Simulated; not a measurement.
# Electron–phonon scattering in Ca (Fm-3m), part 2 of 3

Wanted: the electron–phonon coupling λ, α²F(ω) and the phonon-limited resistivity of Ca (Fm-3m), on meshes from cheap to dear.

DFT PBE, scalar-relativistic, plane waves, PAW.

So far. Step 2 (Relaxation): The largest force is now zero by symmetry and the largest stress component 0.014 GPa, small enough for phonons. The relaxed cell has a = 5.524 Å (conventional setting).

### Step 3. Lattice stability: q 2×2×2, k 6×6×6

Couplings are defined for a stable lattice alone, so phonons come first.

Contents of input.yaml:

```yaml
crystal:
  lattice:
    - [0.0, 2.7620734355, 2.7620734355]
    - [2.7620734355, 0.0, 2.7620734355]
    - [2.7620734355, 2.7620734355, 0.0]
  atoms:
    - { symbol: Ca, position: [0.0, 0.0, 0.0] }
kpoints:
  mp_grid: { grid: [6, 6, 6] }
hamiltonian:
  xc: pbe
scf:
  occupations: { method: methfessel_paxton, width: 0.2 }
output:
  eigenvalues: true
phonons:
  method: dfpt
  qmesh: [2, 2, 2]
  temperatures: { t_max: 1000, t_step: 50 }
  qpath:
    path:
      - [[0.0, 0.0, 0.0], [0.5, 0.0, 0.5], [0.625, 0.25, 0.625]]
      - [[0.375, 0.375, 0.75], [0.0, 0.0, 0.0], [0.5, 0.5, 0.5], [0.5, 0.25, 0.75], [0.5, 0.0, 0.5]]
    npoints: 10
```

Launch:

```sh
$ dft run input.yaml --threads 4 --pin off --max-ram 10240MiB --backend cpu --events-out ev --progress --plain --runs-dir out
```

Numbers of over 12 decimals in the logs are rounded to 6 here.

The program printed:

```text
[...]
Crystal: 1 atoms, lattice volume = 42.144 Å³
Basis set: ecut = 420 eV, 869 PW (Γ), exchange–correlation on 54×54×54 points (8 copies of the dense FFT grid, shifted against one another)
Bands: 9, of which v1, the nominal top of the filled ones, is band 5 counted from 1 (4 counted from 0)
Symmetry: 48 space group operations
k-points: 16 of 216
[...]
SCF iter   1: F=—  HF=-1816.837711 eV  |F-HF|=—  |Δ(HF+E_count)|=         —  Δρ=1.01e-3  dr2=5.60e-4  ethr=1.77e-3  ⟨swp⟩=5.2  Hψ=1081  notcnv=0
[...]
SCF iter   8: F=-1816.837838 eV  HF=-1816.837838 eV  |F-HF|=6.82e-13  |Δ(HF+E_count)|=  5.23e-12  S|Δr|=    0.00e0  Δρ=3.00e-8  dr2=5.01e-13  ethr=1.00e-12  ⟨swp⟩=4.9  Hψ=503  notcnv=0
SCF 1 converged in 8 iterations: F = -1816.837838 eV  dr2 = 5.01e-13
[...]
NSCF: frozen V_eff on 16 k-points
[...]
DFPT response loops at q = (0, 0, 0) (fractional): preconditioner auto → Kerker (q_TF=auto, 2.147 Å⁻¹) (partly filled bands, converged f_vac=0.000); β = 1.00, the filter's whole step (`scf.mixing.beta` (0.50) is not read by the response loops under this deck's `scf.mixing.preconditioner`; to damp them name `kerker` or `kerker_dos`, under which they read `scf.mixing.beta`, and type it under 1.00, their step now; both keys bind the ground state too); Broyden in place of MSR1
[...]
SCF converged after 8 iterations
Stability not checked: this state was not tested for a lower state beside it, because cold or Methfessel-Paxton smearing, or corrected tetrahedra, fill the levels in a way that the test cannot read (fill_not_monotonic; see scf.lower_state_search)
Free energy (F): -1816.837838 eV
[...]
Internal energy: -1816.825795 eV  (E = F + TS)
E sigma→0 (E₀):  -1816.834827 eV
Entropy (-TS):   -0.012043 eV (-12.043 meV/atom)
Fermi energy:    4.995693 eV
[...]
--- Band table (eV; the first three rows and the last of 16) ---
[...]
--- Phonons (Γ-DFPT): 1 representative perturbation + reference (Σ response iterations 3) ---
  ASR residual: 1.599e-5 → 0.000e0 eV/Å²; symmetrization residual: 1.990e-13 eV/Å²
  ASR residual per site (eV/Å²): 1.60e-5
  Γ frequencies (cm⁻¹): 0.00 0.00 0.00
--- Phonons (arbitrary-q DFPT): 3 irreducible q on the 2×2×2 mesh ---
  q = [0.0000, 0.0000, 0.0000] (star 1, of the zone-centre solve; hermiticity 1.20e-9, symmetrization 1.24e-8): -0.00 0.00 0.00
  q = [0.0000, 0.0000, -0.5000] (star 4, 1 solved perturbation on 68 of 216 k-point pairs; hermiticity 2.43e-14, symmetrization 2.32e-13): 76.28 76.28 155.24
  q = [0.0000, -0.5000, -0.5000] (star 3, 2 solved perturbations in 76 linear systems a pass and spin channel, the states on 46 of 216 k-point pairs; hermiticity 4.65e-14, symmetrization 9.52e-14): 126.25 126.25 160.06
  sum rule: each row above includes the acoustic sum rule's correction from the zone centre's row sums; it moved no ω² by more than (0.33 cm⁻¹)²
  mesh force constants: q→R imaginary residual 0.00e0; ASR residual 1.599e-5 → 0.000e0 eV/Å²; symmetrization residual 1.110e-15 eV/Å²
  interpolated dispersion: 62 rows × 3 modes
  density of states and harmonic sums: on the 20×20×20 q-mesh, interpolated from the force constants of a 2×2×2 supercell (no non-analytic term)
  largest difference from the sums on the solved wave vectors: F 7.44e-2 eV, S 1.07e-4 and C_V 3.23e-5 eV/K
  zero-point energy: 0.020574 eV/cell   skipped modes (ω ≤ 0): 3   left out of the sums: 1.25e-4 of the cell's modes: C_V's classical limit lies that fraction below 3 k_B per atom; for a crystal, a wire or a layer, F and S can be off by more, and a phonons.interpolated_qmesh denser along its periods is the remedy for the sampling
```

The job ended after 3.8 s (4 threads of Arm Neoverse V1, shared host; peak memory 0.4 GiB).

Reading the cycles: dr2 is the Hartree energy of the density residual (eV), the measure of convergence; HF is the Harris–Foulkes estimate of the energy, which meets the free energy F at convergence.

This step gave:

| Quantity | Value |
| --- | --- |
| zero point energy | 0.02057 eV/cell |
| share of imaginary modes in the plain interpolation between solved wavevectors | 0 |
| highest frequency, solved or plainly interpolated | 160.1 cm⁻¹ |
| Debye temperature (second moment) | 213 K |

Solved on the 2×2×2 mesh alone; all other wavevectors are interpolated. Phonon branches along the path, in cm⁻¹:

```csv
point,branch 1,branch 2,branch 3
Γ,0,0,0
halfway,85,85,110
X,126,126,160
halfway,123,130,157
U,114,138,148
jump to K,114,138,148
halfway,62,89,119
Γ,0,0,0
halfway,54,54,110
L,76,76,155
halfway,98,114,151
W,123,141,141
halfway,125,130,154
X,126,126,160
```

The phonon branches as a text plot (rows in cm⁻¹):

```
    157 |           *****                        ****         ***
    150 |         **     **                    **    ****   **
    143 |        *         **                            ***
    137 |                *** **               *          * **
    130 |             ***   *  *                        *    ***
    123 |       *   ****                     *         * ********
    117 |         **    ***  ** *                     *
    110 |      * *                          *           *
    103 |                  *   * *                   * *
     97 |       *           *                       * *
     90 |    **                 *          *         *
     83 |      *             **   **               **
     77 |                      *                ***
     70 |   ***                  *        *   **
     63 |                       *            *
     57 |                         ***       *
     50 |   *                    *       *
     43 |  *                               *
     37 |  *                      ***     *
     30 |                            *
     23 | *                         *   **
     17 | *                          *
     10 |                            *  *
      3 |*                            **
         Γ           X  U|K            Γ         L        W     X
```

Lowest modes at the softest wavevector of the mesh. Modes at q = (0.500, 0.000, 0.000):

| mode | frequency (cm⁻¹) |
| --- | --- |
| 1 | 76.3 |
| 2 | 76.3 |
| 3 | 155.2 |

Displacements in mode 2 (76.3 cm⁻¹), the largest set to 1, in the home cell:
```
Ca1 1.00 0.50 0.50
```

Displacements in mode 3 (155.2 cm⁻¹), the largest set to 1, in the home cell:
```
Ca1 -1.00  1.00  1.00
```

Among the solved wavevectors the lowest mode, translations apart, is 76.3 cm⁻¹, so these are real on this k mesh.

### Step 4. Resistivity: q 2×2×2, k 6×6×6, scattering 8×8×8

The cheapest meshes give a first estimate and the cost of a run.

Edit input.yaml of step 3 so:

```diff
@@ -24 +24,6 @@
     npoints: 10
+  electrical_resistivity:
+    mesh: [8, 8, 8]
+    temperatures: [20.0, 50.0, 80.0, 100.0, 150.0, 200.0, 273.0, 300.0, 400.0, 500.0, 600.0, 800.0]
+  superconductivity: { mesh: [8, 8, 8], eliashberg_equations: false }
+  electron_occupations: "off"
```

The program printed:

```text
[...]
Crystal: 1 atoms, lattice volume = 42.144 Å³
Basis set: ecut = 420 eV, 869 PW (Γ), exchange–correlation on 54×54×54 points (8 copies of the dense FFT grid, shifted against one another)
Bands: 9, of which v1, the nominal top of the filled ones, is band 5 counted from 1 (4 counted from 0)
Symmetry: 48 space group operations
k-points: 16 of 216
[...]
SCF iter   1: F=—  HF=-1816.837711 eV  |F-HF|=—  |Δ(HF+E_count)|=         —  Δρ=1.01e-3  dr2=5.60e-4  ethr=1.77e-3  ⟨swp⟩=5.2  Hψ=1081  notcnv=0
[...]
SCF iter   8: F=-1816.837838 eV  HF=-1816.837838 eV  |F-HF|=6.82e-13  |Δ(HF+E_count)|=  5.23e-12  S|Δr|=    0.00e0  Δρ=3.00e-8  dr2=5.01e-13  ethr=1.00e-12  ⟨swp⟩=4.9  Hψ=503  notcnv=0
SCF 1 converged in 8 iterations: F = -1816.837838 eV  dr2 = 5.01e-13
[...]
SCF iter   1: F=—  HF=-1816.837711 eV  |F-HF|=—  |Δ(HF+E_count)|=         —  Δρ=1.01e-3  dr2=5.60e-4  ethr=1.77e-3  ⟨swp⟩=5.2  Hψ=1081  notcnv=0
[...]
SCF iter   8: F=-1816.837838 eV  HF=-1816.837838 eV  |F-HF|=2.27e-13  |Δ(HF+E_count)|=  4.77e-12  S|Δr|=    0.00e0  Δρ=3.00e-8  dr2=5.00e-13  ethr=1.00e-12  ⟨swp⟩=2.0  Hψ=290  notcnv=0
SCF 2 converged in 8 iterations: F = -1816.837838 eV  dr2 = 5.00e-13
[...]
SCF converged after 8 iterations
[...]
Free energy (F): -1816.837838 eV
[...]
Internal energy: -1816.825795 eV  (E = F + TS)
E sigma→0 (E₀):  -1816.834827 eV
Entropy (-TS):   -0.012043 eV (-12.043 meV/atom)
Fermi energy:    4.995693 eV
[...]
--- Band table (eV; the first three rows and the last of 16) ---
[...]
ASR residual: 1.640e-5 → 0.000e0 eV/Å²; symmetrization residual: 1.990e-13 eV/Å²
  ASR residual per site (eV/Å²): 1.64e-5
  Γ frequencies (cm⁻¹): 0.00 0.00 0.00
--- Phonons (arbitrary-q DFPT): 3 irreducible q on the 2×2×2 mesh ---
[...]
interpolated dispersion: 62 rows × 3 modes
[...]
--- Electrical resistivity: potentials and phonons of a 2×2×2 supercell ---
  scattering by harmonic phonons alone, with no dipole-dipole term; scattering by other electrons, impurities, surfaces and spin disorder is left out, and so is spin–orbit coupling
  the resistivity is that of a variational response, whose dependence on the energy is improved iteratively
  at the Fermi level of each mesh (of a tensor a third of its trace):
           mesh   spin    states/(eV spin)  plasma energy (eV)         λ      λ_tr    ħω_log (meV)
          8×8×8                     0.5342              3.7339    0.1124    0.1001          12.508
          4×4×4                     0.2915              3.2403    0.0711    0.0609          11.966
  resistivity on the deck's mesh, µΩ·cm:
     T (K)       trace/3  mesh converged            xx            yy            zz    lowest order   relaxation time
     20.00     4.1873e-2              no     4.1873e-2     4.1873e-2     4.1873e-2       7.3410e-2         4.5009e-2
     50.00     6.6847e-1              no     6.6847e-1     6.6847e-1     6.6847e-1       8.1570e-1         6.9940e-1
     80.00      1.7132e0              no      1.7132e0      1.7132e0      1.7132e0        1.9015e0          1.8399e0
    100.00      2.4228e0              no      2.4228e0      2.4228e0      2.4228e0        2.6365e0          2.6241e0
    150.00      4.1079e0              no      4.1078e0      4.1078e0      4.1079e0        4.4161e0          4.4822e0
    200.00      5.7014e0              no      5.7014e0      5.7014e0      5.7014e0        6.1267e0          6.2315e0
    273.00      7.9387e0              no      7.9387e0      7.9387e0      7.9387e0        8.5391e0          8.6796e0
    300.00      8.7485e0              no      8.7485e0      8.7485e0      8.7485e0        9.4130e0          9.5658e0
    400.00      1.1673e1              no      1.1673e1      1.1673e1      1.1673e1        1.2578e1          1.2765e1
    500.00      1.4490e1              no      1.4490e1      1.4490e1      1.4490e1        1.5653e1          1.5862e1
    600.00      1.7215e1              no      1.7215e1      1.7215e1      1.7215e1        1.8664e1          1.8879e1
    800.00      2.2335e1              no      2.2335e1      2.2335e1      2.2335e1        2.4610e1          2.4638e1
  mean free path at 20 K (of a tensor a third of its trace): 6274 nm by what each carries, 4461 by the Fermi surface alone
[...]
the resistivity times a path that all electrons share, by the Fermi surface of the deck's mesh alone (a third of the trace): 1.868e-15 Ω·m²
  not converged in the mesh (λ; λ_tr; the resistivity at 20 K by 66.59 %; the resistivity at 50 K by 26.94 %; the resistivity at 80 K by 26.87 %; the resistivity at 100 K by 27.43 %; the resistivity at 150 K by 28.00 %; the resistivity at 200 K by 28.03 %; the resistivity at 273 K by 27.75 %; the resistivity at 300 K by 27.59 %; the resistivity at 400 K by 26.98 %; the resistivity at 500 K by 26.06 %; the resistivity [...]
  vibrations of 8 cells: unjudged by the run; compare a larger repeat
  the changes of the potential over all sites missed a rigid shift's by 0.00 % (the site terms' by 0.05 %)
  between the force constants' wavevectors the phonons are obtained by Fourier interpolation alone: phonons.electron_occupations is off
--- Superconductivity: potentials and phonons of a 2×2×2 supercell ---
  pairing by harmonic phonons, in the closed forms alone; spin fluctuations are left out, and so is spin–orbit coupling
           mesh         λ    ħω_log (meV)  μ* declared at (meV)
          8×8×8    0.1124          12.508               14.351
          4×4×4    0.0711          11.966               13.190
  λ by the species' shares of the modes' patterns: Ca 0.1124
  transition temperature on the deck's mesh (K), isotropic and anisotropic, restricted to the Fermi surface (FSR) and over the full bandwidth (FBW), and the last with the density of states resolved in a narrower window:
        μ*   McMillan   Allen–Dynes      iso. FSR      iso. FBW    aniso. FSR    aniso. FBW  narrow window
      0.08      0.000         0.000             -             -             -             -              -
      0.10      0.000         0.000             -             -             -             -              -
      0.12          -             -             -             -             -             -              -
      0.13          -             -             -             -             -             -              -
      0.14          -             -             -             -             -             -              -
      0.16          -             -             -             -             -             -              -
      0.20          -             -             -             -             -             -              -
  not judged without the Eliashberg equations: between neighbouring meshes, the two finest first, λ moves by 36.75 %
  vibrations of 8 cells: unjudged by the run; compare a larger repeat
[...]
```

It took 9.5 s on 4 threads; peak memory 0.53 GiB; 29 s of CPU time.

This step gave:

```yaml
resistivity_at_300_k: 8.749 μΩ cm
coupling_constant_lambda: 0.1124
density_of_states_at_the_fermi_level: 0.5342 states/eV a spin and cell
log_mean_phonon_energy_omega_log: 12.51 meV
transport_coupling_constant_lambda_tr: 0.1001, 0.1001, 0.1001 (xx, yy, zz)
drude_plasma_energy: 3.734, 3.734, 3.734 eV (xx, yy, zz)
resistivity_times_mean_free_path: 18.68, 18.68, 18.68 × 10⁻¹⁶ Ω m² (xx, yy, zz)
second_moment_phonon_energy_omega: 14.35 meV
coupling_lambda_by_branch: 0.0255, 0.018, 0.0689 (branches by rank of frequency)
```

The Eliashberg function α²F by phonon energy; read off at these points:

```csv
phonon energy (meV),α²F,α²F tr
1.00,0,0
1.50,1.0e-4,1.0e-4
2.00,2.0e-4,2.0e-4
2.50,5.3e-4,4.6e-4
3.00,0.00107,9.7e-4
3.50,0.00194,0.00183
4.00,0.00421,0.00391
4.50,0.00626,0.00617
5.00,0.00780,0.00815
5.50,0.00909,0.00989
6.00,0.0104,0.0118
6.50,0.0118,0.0140
7.00,0.0133,0.0162
7.50,0.0176,0.0206
8.00,0.0197,0.0228
8.50,0.0217,0.0246
9.00,0.0235,0.0262
9.50,0.0263,0.0288
10.00,0.0286,0.0312
10.50,0.0293,0.0319
11.00,0.0305,0.0324
11.50,0.0317,0.0326
12.00,0.0349,0.0344
12.50,0.0386,0.0369
13.00,0.0420,0.0393
13.50,0.0447,0.0413
14.00,0.0487,0.0443
14.50,0.0524,0.0455
15.00,0.0506,0.0417
15.50,0.0560,0.0445
16.00,0.0688,0.0515
16.50,0.0889,0.0650
17.00,0.0778,0.0553
17.50,0.108,0.0757
18.00,0.201,0.162
18.37,0.280,0.217
18.50,0.255,0.185
19.00,0.0702,0.0456
19.50,0.00470,0.00311
```

Resistivity, by row:

```
T (K)  ρ_xx (μΩ cm)     ρ_yy     ρ_zz  ρ by Ziman's lowest order, mean  ρ by relaxation times, mean  within 2 % of the coarser mesh
   20       0.04187  0.04187  0.04187                          0.07341                      0.04501                              no
   50        0.6685   0.6685   0.6685                           0.8157                       0.6994                              no
   80         1.713    1.713    1.713                            1.901                         1.84                              no
  100         2.423    2.423    2.423                            2.637                        2.624                              no
  150         4.108    4.108    4.108                            4.416                        4.482                              no
  200         5.701    5.701    5.701                            6.127                        6.231                              no
  273         7.939    7.939    7.939                            8.539                         8.68                              no
  300         8.749    8.749    8.749                            9.413                        9.566                              no
  400         11.67    11.67    11.67                            12.58                        12.77                              no
  500         14.49    14.49    14.49                            15.65                        15.86                              no
  600         17.22    17.22    17.22                            18.66                        18.88                              no
  800         22.34    22.34    22.34                            24.61                        24.64                              no
```

By its own test the run is not converged in the mesh. λ = 0.112 and 8.75 μΩ cm at 300 K. The run's own test puts 28 % between its two finest meshes on the component of the resistivity at 300 K that moves most, so it is not converged. By the run's own test λ moves by 37 % between its two finest scattering meshes.

### Step 5. Coupling and resistivity: q 2×2×2, k 8×8×8, scattering 12×12×12

The next rung changes the k mesh of the density and its response; the scattering mesh, which samples the Fermi surface.

input.yaml, the sections that differ from step 4:

```yaml
kpoints:
  mp_grid: { grid: [8, 8, 8] }
phonons:
  method: dfpt
  qmesh: [2, 2, 2]
  temperatures: { t_max: 1000, t_step: 50 }
  qpath:
    path:
      - [[0.0, 0.0, 0.0], [0.5, 0.0, 0.5], [0.625, 0.25, 0.625]]
      - [[0.375, 0.375, 0.75], [0.0, 0.0, 0.0], [0.5, 0.5, 0.5], [0.5, 0.25, 0.75], [0.5, 0.0, 0.5]]
    npoints: 10
  electrical_resistivity:
    mesh: [12, 12, 12]
    temperatures: [20.0, 50.0, 80.0, 100.0, 150.0, 200.0, 273.0, 300.0, 400.0, 500.0, 600.0, 800.0]
  superconductivity: { mesh: [12, 12, 12] }
# crystal, hamiltonian, scf, output: as in step 4
```

The program printed:

```text
[...]
Crystal: 1 atoms, lattice volume = 42.144 Å³
Basis set: ecut = 420 eV, 869 PW (Γ), exchange–correlation on 54×54×54 points (8 copies of the dense FFT grid, shifted against one another)
Bands: 9, of which v1, the nominal top of the filled ones, is band 5 counted from 1 (4 counted from 0)
Symmetry: 48 space group operations
k-points: 29 of 512
[...]
not converged in the mesh (λ): between neighbouring meshes, the two finest first, λ moves by 10.71 % and 8.25 % and the anisotropic transition temperature over the full bandwidth at μ* = 0.13 by nothing (neither mesh has one) and nothing (neither mesh has one); converged means that the two finest part by at most 2.00 % and 5.00 %
  vibrations of 8 cells: unjudged by the run; compare a larger repeat
[...]
[key lines of the parts left out:]
SCF converged after 8 iterations
Free energy (F): -1816.861000 eV
Fermi energy:    4.912514 eV
```

It took 16 s on 4 threads; peak memory 0.54 GiB; 53 s of CPU time.

This step gave:

- zero point energy: 0.02071 eV/cell
- highest frequency, solved or plainly interpolated: 166 cm⁻¹
- Debye temperature (second moment): 214 K
- resistivity at 300 K: 8.416 μΩ cm
- coupling constant λ: 0.1403
- density of states at the Fermi level: 0.7304 states/eV a spin and cell
- log mean phonon energy ħω_log: 12.23 meV
- transport coupling constant λ_tr: 0.1309, 0.1309, 0.1309 (xx, yy, zz)
- Drude plasma energy: 4.06, 4.06, 4.06 eV (xx, yy, zz)
- resistivity times mean free path: 13.94, 13.94, 13.94 × 10⁻¹⁶ Ω m² (xx, yy, zz)
- second-moment phonon energy ħω₂: 14.22 meV
- coupling λ by branch: 0.03, 0.022, 0.0883 (branches by rank of frequency)

Some states were left unconverged by the eigensolver. By its own test the run is not converged in the mesh. λ = 0.140 and 8.42 μΩ cm at 300 K, against 0.112 and 8.75 in the run with q 2×2×2, k 6×6×6, scattering 8×8×8 (+24.8 % and -3.8 %). The run's own test puts 46 % between its two finest meshes on the component of the resistivity at 300 K that moves most, more than that change. By the run's own test λ moves by 11 % between its two finest scattering meshes.

(Part 2 of 3 ends here.)

[Logs are printed without paths, hosts, clocks, repeated set-up lines and the standing remarks that a program may print on its own settings, such as how far it seeks lower states.]

[Hosts, paths, dates, database ids (printed as entryN), source tags and the programs' standing remarks are cut or masked in the printed files.]
